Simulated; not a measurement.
**Sc2CCl2 MXene monolayer in a perpendicular field**

Wanted: the out-of-plane response of the Sc2CCl2 MXene monolayer. A positive field points along +c.

Method: plane-wave DFT, PBE-D3(BJ), built-in PAW (set soft_1); PAW set soft_1.

**1. Starting point**

The cell holds 5 atoms: 2 Cl, 2 Sc and 1 C. Cell: a = 3.226 Å, b = 3.226 Å, c = 43.029 Å, α = 90.0°, β = 90.0°, γ = 120.0°. Vacuum lies along c.

**2. Relaxation**

The starting cell is a guess, so the in-plane lattice and the atoms are relaxed first, with the slab cut off from its images along the normal.

The input, input.yaml:

```yaml
crystal:
  lattice:
    - [3.22608, 0.0, 0.0]
    - [-1.61304, 2.7938672346, 0.0]
    - [0.0, 0.0, 43.0291262556]
  atoms:
    - { symbol: Cl, position: [0.3333333333, 0.6666666667, 0.4299413353] }
    - { symbol: Sc, position: [0.6666666667, 0.3333333333, 0.4704171261] }
    - { symbol: C, position: [0.0, 0.0, 0.5] }
    - { symbol: Sc, position: [0.3333333333, 0.6666666667, 0.5295828739] }
    - { symbol: Cl, position: [0.6666666667, 0.3333333333, 0.5700586647] }
  periodic: [true, true, false]
kpoints:
  mp_grid: { grid: [12, 12, 1] }
hamiltonian:
  xc: pbe
  dispersion: d3bj
  pseudopotentials: { kind: paw, paw: { folder: soft_1 } }
scf:
  occupations: { method: fermi_dirac, width: 0.05 }
  convergence: { dr2_threshold: 1.0e-09 }
relax:
  f_tol: 0.004
  max_steps: 90
  cell: {}
output:
  write_potential: true
  write_density: true
  volumetric_format: npy
```

The run is started by

```sh
$ dft run input.yaml --threads 2 --pin off --max-ram 3072MiB --backend cpu --events-out ev --progress --plain --runs-dir out
```

Numbers of over 12 decimals in the logs are rounded to 6 here.

Output:

```text
Warning: relax.cell: scf.convergence.dr2_threshold = 1e-9 eV is looser than the 1.94603346722e-10 eV advised for a relaxation that steers and ends on the stress (1e-10 eV for each atom of the cell: 5, times the square of relax.cell.stress_2d_tol = 0.05 N/m over 16.0 Å (the atoms' height at the walk's start and 5 Å past either face), 3.119e-2 GPa, over a crystal's default 0.05). What an SCF threshold leaves in a stress goes as its square root, and in the free energy as the threshold itself, and one threshold admits the most on a small cell: [figures from the program's tests cut] Set scf.convergence.dr2_threshold to 1.94603346722e-10 eV or tighter. [rest of the remark cut]
Engine: dft, x86_64-unknown-linux-gnu
Pseudopotentials: kind: paw
Pseudopotential: Cl, paw, valence charge 7, recommended cutoff 420 eV (normal), soft_1/Cl.paw
Pseudopotential: Sc, paw, valence charge 11, recommended cutoff 420 eV (normal), soft_1/Sc.paw
Pseudopotential: C, paw, valence charge 4, recommended cutoff 420 eV (normal), soft_1/C.paw
Functional definition: PBE
  parameter kappa = 0.804
  parameter beta = 0.066725
  exchange = pbe_x(kappa = kappa, mu = beta*pi^2/3)
  correlation = pbe_c(beta = beta)
Crystal: 5 atoms, lattice volume = 387.832 Å³
Basis set: ecut = 420 eV, 7715 PW (Γ), exchange–correlation on 48×48×576 points (8 copies of the dense FFT grid, shifted against one another)
Bands: 25, of which v1, the nominal top of the filled ones, is band 20 counted from 1 (19 counted from 0)
Symmetry: 12 space group operations
Space group: P-3m1 (ITA 164), of the structure as read, at distance tolerance 7.3e-5 Å
k-points: 19 of 144
Non-local potential: Cl, projectors of the file, l = 0: 2, l = 1: 2, l = 2: 1
Non-local potential: Sc, projectors of the file, l = 0: 3, l = 1: 2, l = 2: 3, l = 3: 1
Non-local potential: C, projectors of the file, l = 0: 2, l = 1: 2, l = 2: 1
PAW form: soft (Blöchl's): semilocal exchange-correlation on the pseudo side does not see the compensation charge
PAW one-centre angular grid: Cl, 110 points (default); XC on 64 Gauss nodes
PAW one-centre angular grid: Sc, 590 points (default); XC on 64 Gauss nodes
PAW one-centre angular grid: C, 110 points (default); XC on 64 Gauss nodes
Initial density: superposition of atomic densities (neutral atoms: chi_scale 0, normalization atom)
Initial wavefunctions: pseudopotential atomic-orbital guess
Functional: x = pbe(κ = 0.804, μ = 0.219515), c = pbe(β = 0.066725)
SCF iter   1: F=—  HF=-6694.950582 eV  |F-HF|=—  |Δ(HF+E_count)|=         —  Δρ=4.85e-2  dr2=2.20e1  ethr=3.10e-3  ⟨swp⟩=11.5  Hψ=3576  notcnv=0
preconditioner: auto → Resta (q_TF=auto, 1.868 Å⁻¹)  ε∞=2.0  [insulator: Δε(μ)=0.568 eV  Ē_g=9.024 eV  σ=0.050 eV  W_gap=0.99  n_scr=24 (ndim 8)  ℏωp=9.2 eV  f_vac=0.772  D(μ)=0.01/eV (n_scr^D=0)  ε∞_Penn≈2.0  vacuum switching on, ρ_ref=5.9e-3 e/Å³]
SCF iter   2: F=—  HF=-6691.650462 eV  |F-HF|=—  |Δ(HF+E_count)|=    3.30e0  Δρ=3.52e-2  dr2=8.31e0  ethr=3.10e-3  ⟨swp⟩=6.4  Hψ=1640  notcnv=0  defer=10
preconditioner: auto → LDOS  [metal: Δε(μ)=0.024 eV  Ē_g=9.064 eV  σ=0.050 eV  W_gap=0.12  n_scr=24 (ndim 8)  ℏωp=9.2 eV  f_vac=0.772  D(μ)=2.36/eV (n_scr^D=14)  β→1.0]
SCF iter   3: F=—  HF=-6690.254754 eV  |F-HF|=—  |Δ(HF+E_count)|=    1.40e0  Δρ=6.70e-3  dr2=3.06e-1  ethr=3.10e-3  ⟨swp⟩=4.7  Hψ=1371  notcnv=0  defer=3
SCF iter   4: F=—  HF=-6690.289880 eV  |F-HF|=—  |Δ(HF+E_count)|=   3.51e-2  Δρ=5.30e-3  dr2=4.04e-1  ethr=7.64e-4  ⟨swp⟩=5.1  Hψ=1301  notcnv=0  defer=11
SCF iter   5: F=—  HF=-6690.207444 eV  |F-HF|=—  |Δ(HF+E_count)|=   8.24e-2  Δρ=9.16e-4  dr2=6.03e-3  ethr=7.64e-4  ⟨swp⟩=3.9  Hψ=1044  notcnv=0  defer=10
SCF iter   6: F=—  HF=-6690.207681 eV  |F-HF|=—  |Δ(HF+E_count)|=   2.38e-4  Δρ=3.27e-4  dr2=2.50e-4  ethr=1.51e-5  ⟨swp⟩=3.4  Hψ=1081  notcnv=0  defer=9
SCF iter   7: F=—  HF=-6690.207778 eV  |F-HF|=—  |Δ(HF+E_count)|=   9.64e-5  Δρ=9.68e-5  dr2=2.58e-5  ethr=6.25e-7  ⟨swp⟩=3.6  Hψ=997  notcnv=0  defer=9
SCF iter   8: F=—  HF=-6690.207791 eV  |F-HF|=—  |Δ(HF+E_count)|=   1.29e-5  Δρ=1.71e-5  dr2=1.09e-6  ethr=6.44e-8  ⟨swp⟩=3.3  Hψ=940  notcnv=0  defer=9
SCF iter   9: F=—  HF=-6690.207791 eV  |F-HF|=—  |Δ(HF+E_count)|=   4.10e-7  Δρ=3.35e-6  dr2=2.71e-8  ethr=2.72e-9  ⟨swp⟩=3.5  Hψ=1076  notcnv=0  defer=9
SCF iter  10: F=—  HF=-6690.207791 eV  |F-HF|=—  |Δ(HF+E_count)|=   4.58e-8  Δρ=7.52e-7  dr2=1.34e-9  ethr=6.77e-11  ⟨swp⟩=3.5  Hψ=1018  notcnv=0  defer=9
SCF iter  11: F=-6690.207791 eV  HF=-6690.207791 eV  |F-HF|=1.91e-10  |Δ(HF+E_count)|=   6.24e-9  Δρ=1.83e-7  dr2=1.60e-10  ethr=2.50e-12  ⟨swp⟩=11.9  Hψ=3798  notcnv=0
SCF 1 converged in 11 iterations: F = -6690.207791 eV  dr2 = 1.60e-10
  greatest PAW one-centre occupation: 0.998 electrons in one spin orbital (limit 2), on the Sc atom at site 3 (counted from 0), in its partial waves of l = 0
relax step   1: F+E_penalty+E_count = -6690.20779124 eV  Δ(F+E_penalty+E_count) = +0.000e0 eV  max|allowed force component| = 2.162e-1 eV/Å  Δτ_max = 0.0000 Å  P = +12.459 N/m  Ω = 387.832 Å³  fix = [c, alpha, beta]  reactions: c +0.000 N/m  (11 SCF iters, accepted)
Crystal: 5 atoms, lattice volume = 426.870 Å³
Basis set: ecut = 420 eV, 8375 PW (Γ), exchange–correlation on 48×48×576 points (8 copies of the dense FFT grid, shifted against one another)
Initial density: handed on by an earlier stage of this run
Initial wavefunctions: those handed on with the density
iter 1 solved again at ethr=3.16e-4 eV; its pass at ethr=3.10e-3 eV (dr2=1.26e-1 eV) is discarded
SCF iter   1: F=—  HF=-6690.564211 eV  |F-HF|=—  |Δ(HF+E_count)|=         —  Δρ=4.27e-3  dr2=1.27e-1  ethr=3.16e-4  ⟨swp⟩=2.7  Hψ=4560  notcnv=0  defer=1
preconditioner: auto → Resta (q_TF=auto, 1.839 Å⁻¹)  ε∞=2.0  [insulator: Δε(μ)=0.877 eV  Ē_g=8.727 eV  σ=0.050 eV  W_gap=1.00  n_scr=24 (ndim 8)  ℏωp=8.8 eV  f_vac=0.788  D(μ)=0.00/eV (n_scr^D=0)  ε∞_Penn≈2.0  vacuum switching on, ρ_ref=5.5e-3 e/Å³]
SCF iter   2: F=—  HF=-6690.549297 eV  |F-HF|=—  |Δ(HF+E_count)|=   1.49e-2  Δρ=2.99e-3  dr2=4.43e-2  ethr=3.16e-4  ⟨swp⟩=3.2  Hψ=877  notcnv=0
SCF iter   3: F=—  HF=-6690.543232 eV  |F-HF|=—  |Δ(HF+E_count)|=   6.07e-3  Δρ=1.31e-3  dr2=7.09e-3  ethr=1.11e-4  ⟨swp⟩=2.8  Hψ=1026  notcnv=0  defer=12
SCF iter   4: F=—  HF=-6690.543099 eV  |F-HF|=—  |Δ(HF+E_count)|=   1.33e-4  Δρ=4.01e-4  dr2=8.11e-4  ethr=1.77e-5  ⟨swp⟩=2.7  Hψ=773  notcnv=0  defer=12
SCF iter   5: F=—  HF=-6690.543082 eV  |F-HF|=—  |Δ(HF+E_count)|=   1.73e-5  Δρ=1.41e-4  dr2=6.30e-5  ethr=2.03e-6  ⟨swp⟩=3.4  Hψ=996  notcnv=0  defer=12
[...]
SCF iter  10: F=-6690.536553 eV  HF=-6690.536553 eV  |F-HF|=6.37e-11  |Δ(HF+E_count)|=  1.91e-11  Δρ=6.31e-8  dr2=3.65e-11  ethr=2.50e-12  ⟨swp⟩=11.6  Hψ=3707  notcnv=0
SCF 3 converged in 10 iterations: F = -6690.536553 eV  dr2 = 3.65e-11
relax step   3: F+E_penalty+E_count = -6690.53655341 eV  Δ(F+E_penalty+E_count) = +6.557e-3 eV  max|allowed force component| = 9.515e-1 eV/Å  Δτ_max = 0.1024 Å  P = -2.661 N/m  Ω = 443.414 Å³  energy of the carried Pulay correction = -2.678e-3 eV  fix = [c, alpha, beta]  (10 SCF iters, rejected (line search))
[...]
relax step   4: F+E_penalty+E_count = -6690.60748711 eV  Δ(F+E_penalty+E_count) = -6.438e-2 eV  max|allowed force component| = 4.687e-2 eV/Å  Δτ_max = 0.0499 Å  P = +0.356 N/m  Ω = 432.661 Å³  energy of the carried Pulay correction = -2.188e-3 eV  fix = [c, alpha, beta]  reactions: c +0.000 N/m  (10 SCF iters, accepted)
[...]
relax step   5: F+E_penalty+E_count = -6690.60781979 eV  Δ(F+E_penalty+E_count) = -3.327e-4 eV  max|allowed force component| = 3.247e-2 eV/Å  Δτ_max = 0.0084 Å  P = -0.036 N/m  Ω = 433.726 Å³  energy of the carried Pulay correction = -2.237e-3 eV  fix = [c, alpha, beta]  reactions: c -0.000 N/m  (8 SCF iters, accepted)
[...]
relax step   6: F+E_penalty+E_count = -6690.60793834 eV  Δ(F+E_penalty+E_count) = -1.186e-4 eV  max|allowed force component| = 1.099e-3 eV/Å  Δτ_max = 0.0036 Å  P = +0.008 N/m  Ω = 433.764 Å³  energy of the carried Pulay correction = -2.239e-3 eV  fix = [c, alpha, beta]  reactions: c +0.000 N/m  (7 SCF iters, accepted)
[...]
relax step   7: F+E_penalty+E_count = -6690.61218103 eV  Δ(F+E_penalty+E_count) = -4.243e-3 eV  max|allowed force component| = 1.197e-3 eV/Å  Δτ_max = 0.0000 Å  P = +0.078 N/m  Ω = 433.764 Å³  fix = [c, alpha, beta]  reactions: c +0.000 N/m  stress off target by 7.81e-2 N/m on what of the cell is left free  SCF on the basis re-selected at this cell (its energy is not comparable with the rows above)  (6 SCF iters)
[...]
relax step   8: F+E_penalty+E_count = -6690.61218756 eV  Δ(F+E_penalty+E_count) = -6.523e-6 eV  max|allowed force component| = 2.649e-4 eV/Å  Δτ_max = 0.0009 Å  P = +0.003 N/m  Ω = 434.126 Å³  energy of the carried Pulay correction = -1.532e-5 eV  fix = [c, alpha, beta]  reactions: c +0.000 N/m  (7 SCF iters, accepted)
iter 1 solved again at ethr=3.20e-7 eV; its pass at ethr=3.10e-3 eV (dr2=1.28e-4 eV) is discarded
SCF iter   1: F=—  HF=-6690.612134 eV  |F-HF|=—  |Δ(HF+E_count)|=         —  Δρ=6.02e-6  dr2=5.43e-8  ethr=3.20e-7  ⟨swp⟩=5.4  Hψ=5103  notcnv=0
eigensolver tolerance schedule: the retry pair's looser diagonalisation over-reported the residual by 2357.25 of it (diagonalisation noise at 0.32 of the residual, at the tolerance the schedule requests for it); recorded, not acted on — ethr = c·dr2/N_el stays at c = 1.0e-1
preconditioner: auto → Resta (q_TF=auto, 1.834 Å⁻¹)  ε∞=2.0  [insulator: Δε(μ)=0.865 eV  Ē_g=8.655 eV  σ=0.050 eV  W_gap=1.00  n_scr=24 (ndim 8)  ℏωp=8.7 eV  f_vac=0.782  D(μ)=0.00/eV (n_scr^D=0)  ε∞_Penn≈2.0  vacuum switching on, ρ_ref=5.4e-3 e/Å³]
SCF iter   2: F=—  HF=-6690.612174 eV  |F-HF|=—  |Δ(HF+E_count)|=   4.05e-5  Δρ=4.02e-6  dr2=7.84e-8  ethr=1.36e-10  ⟨swp⟩=5.1  Hψ=1634  notcnv=0
SCF iter   3: F=—  HF=-6690.612184 eV  |F-HF|=—  |Δ(HF+E_count)|=   9.52e-6  Δρ=2.41e-6  dr2=1.24e-8  ethr=1.36e-10  ⟨swp⟩=2.0  Hψ=665  notcnv=0
SCF iter   4: F=—  HF=-6690.612196 eV  |F-HF|=—  |Δ(HF+E_count)|=   1.25e-5  Δρ=1.36e-6  dr2=4.38e-9  ethr=3.10e-11  ⟨swp⟩=3.4  Hψ=811  notcnv=0
SCF iter   5: F=-6690.612206 eV  HF=-6690.612204 eV  |F-HF|=1.35e-6  |Δ(HF+E_count)|=   7.95e-6  Δρ=3.37e-7  dr2=3.96e-10  ethr=2.50e-12  ⟨swp⟩=13.9  Hψ=4412  notcnv=0
SCF 9 converged in 5 iterations: F = -6690.612206 eV  dr2 = 3.96e-10
relax step   9: F+E_penalty+E_count = -6690.61220552 eV  Δ(F+E_penalty+E_count) = -1.796e-5 eV  max|allowed force component| = 2.559e-4 eV/Å  Δτ_max = 0.0000 Å  P = +0.003 N/m  Ω = 434.126 Å³  fix = [c, alpha, beta]  reactions: c +0.000 N/m  stress off target by 3.04e-3 N/m on what of the cell is left free  SCF on the basis re-selected at this cell (its energy is not comparable with the rows above)  (5 SCF iters)
basis re-selected at this cell: Δ(F+E_penalty+E_count) = -1.796e-5 eV, ΔP = +0.000 N/m vs the last step (what re-selecting the basis moved, of the pressure what is left beyond the Pulay correction that the steps carried, after the strain that the cell walked since its last selection, with what the two solves' SCF thresholds leave and, on support functions, any second-order correction that the steps lacked; it is no m [...]
WARN: The input density's exchange-correlation potential varies sharply where the density is thin. Do not read a vacuum level from v_tot or v_xc, or from such a field of the output density. On a cell that repeats whose density bears no net charge and no dipole along the vacuum's axis use v_es (v_loc + v_h of the components); under efield.dipole_correction with no amplitude use v_es + v_field, which holds any external [...]
SCF converged after 5 iterations
Free energy (F): -6690.612206 eV
Harris-Foulkes:  -6690.612204 eV  (|F-HF|=1.35e-6)
Internal energy: -6690.612195 eV  (E = F + TS)
E sigma→0 (E₀):  -6690.612200 eV
Entropy (-TS):   -0.000011 eV (-0.002 meV/atom)
Fermi energy:    -5.515818 eV
--- Per-component energies (eV) ---
  E_band       = -879.773724
  E_kinetic    = 808.156604
  E_local      = -123365.425049  (includes V_loc(G=0)·N_el)
  E_nonlocal   = 367.837055
  E_hartree    = 61085.967947
  E_xc         = -436.653691
  E_vxc        = -506.029118  (∫ρ·V_xc dr)
  E_paw        = -3397.817047  (= ΣΔE_a)
  E_vpaw       = -356.247202  (= ΣTr[D̂ρ^β])
  E_aug_tail   = 0.000310  (compensation charges beyond the density's cutoff)
  E_ewald      = 58248.580711
  E_disp       = -1.259036  (pairwise vdW)
  E_smearing   = -0.000011  (= −TS)
  E_closure    = -0.000000  (closes the sum)
  Σ components = -6690.612206   (vs F -6690.612206, Δ=0.00e0)
--- Forces (eV/Å), atoms counted from 1 ---
  atom   1  Cl     0.00000000     0.00000000    -0.00025589
  atom   2  Sc     0.00000000    -0.00000000     0.00006187
  atom   3  C     -0.00000000     0.00000000     0.00000000
  atom   4  Sc     0.00000000     0.00000000    -0.00006187
  atom   5  Cl     0.00000000    -0.00000000     0.00025589
  max |Σ_I F_I| component: 3.70e-17 eV/Å
--- 2D stress c σ (N/m, compression-positive) ---
        0.003039       0.000000      -0.000000
       -0.000000       0.003039      -0.000000
       -0.000000      -0.000000       0.000000
  P = ½ c Tr σ = 0.0030 N/m
--- Band table (eV; the first three rows and the last of 19) ---
  k-point 0: bands = [... 16 lower, -8.1785, -6.8909, -5.9497, -5.9497, -3.4319, -3.4319, -3.1820, -2.0496, ... 1 higher]
  k-point 1: bands = [... 16 lower, -8.2198, -6.8457, -6.1849, -6.0086, -3.5638, -3.3169, -3.1132, -2.1306, ... 1 higher]
  k-point 2: bands = [... 16 lower, -8.3316, -6.8016, -6.6333, -6.1236, -3.9367, -3.0192, -2.9166, -2.1699, ... 1 higher]
  k-point 18: bands = [... 16 lower, -9.4081, -7.4545, -7.4545, -6.5195, -2.9398, -2.6170, -2.6170, -1.6005, ... 1 higher]
  the weakly bound empty levels are not read free of the cell's end (no_gap_told)
--- Relaxed structure (7 steps of the walk, 6 accepted, 2 SCFs on fresh bases) ---
  F+E_penalty+E_count = -6690.61220552 eV   max|allowed force component| = 2.559e-4 eV/Å   (the final SCF, on the basis selected at the relaxed cell)
  cell:  # Å, volume = 434.1263 Å³
    - [3.413198, 0.0, 0]
    - [-1.706599, 2.955916, 0]
    - [0, 0, 43.0291262556]
  atoms:
    - { symbol: Cl, position: [0.333333, 0.666667, 0.432687] }
    - { symbol: Sc, position: [0.666667, 0.333333, 0.471504] }
    - { symbol: C, position: [0, 0, 0.500000] }
    - { symbol: Sc, position: [0.333333, 0.666667, 0.528496] }
    - { symbol: Cl, position: [0.666667, 0.333333, 0.567313] }
```

Elapsed: 37 s, on 2 threads of Intel Xeon Platinum 8559C (Emerald Rapids), shared host; peak memory 0.76 GiB; 72 s of CPU time.

The steps of the relaxation:

```csv
step,energy less that of the first step (eV),largest force component (eV/Å),volume (Å³)
1,0.0000,0.2162,387.83
2,-0.3353,0.9832,426.87
3,-0.3288,0.9515,443.41
4,-0.3997,0.0469,432.66
5,-0.4000,0.0325,433.73
6,-0.4001,0.0011,433.76
7*,-0.4044,0.0012,433.76
8,-0.4044,0.0003,434.13
9*,-0.4044,0.0003,434.13
```

Relaxation steps marked * repeat the geometry before them on a plane-wave basis chosen anew for their cell, so energy and pressure can jump there. Relaxation step 3 was tried and not accepted.

The run keeps the 12 symmetry operations that it works with, so distortions that break them were not tested.

```csv
cell as run,before,after,change
a (Å),3.226,3.413,+5.8 %
b (Å),3.226,3.413,+5.8 %
```

The atoms that moved most (Å, along periodic axes as changes of fractional coordinates times the final cell, across vacuum about the mean position):

```csv
atom,dx,dy,dz,length
Cl1,0.000,0.000,0.118,0.118
Cl5,0.000,0.000,-0.118,0.118
Sc2,0.000,0.000,0.047,0.047
Sc4,0.000,0.000,-0.047,0.047
```

The relaxed structure:

```xyz
5
Lattice="3.4132 0.0000 0.0000 -1.7066 2.9559 0.0000 0.0000 0.0000 43.0291" Properties=species:S:1:pos:R:3
Cl    0.0000    1.9706   18.6182
Sc    1.7066    0.9853   20.2884
C     0.0000    0.0000   21.5146
Sc    0.0000    1.9706   22.7407
Cl    1.7066    0.9853   24.4110
```

The lattice constant a goes from 3.226 to 3.413 Å.

(Part 1 of 2 ends here.)

[Logs are printed without paths, hosts, clocks, repeated set-up lines and the standing remarks that a program may print on its own settings, such as how far it seeks lower states.]

[Hosts, paths, dates, database ids (printed as entryN), source tags and the programs' standing remarks are cut or masked in the printed files.]

[Maps of the electrostatic potential energy from the program leave out the sawtooth potential of an applied field or a dipole correction, so their vacuum need not be flat; planar profiles and work functions include it.]
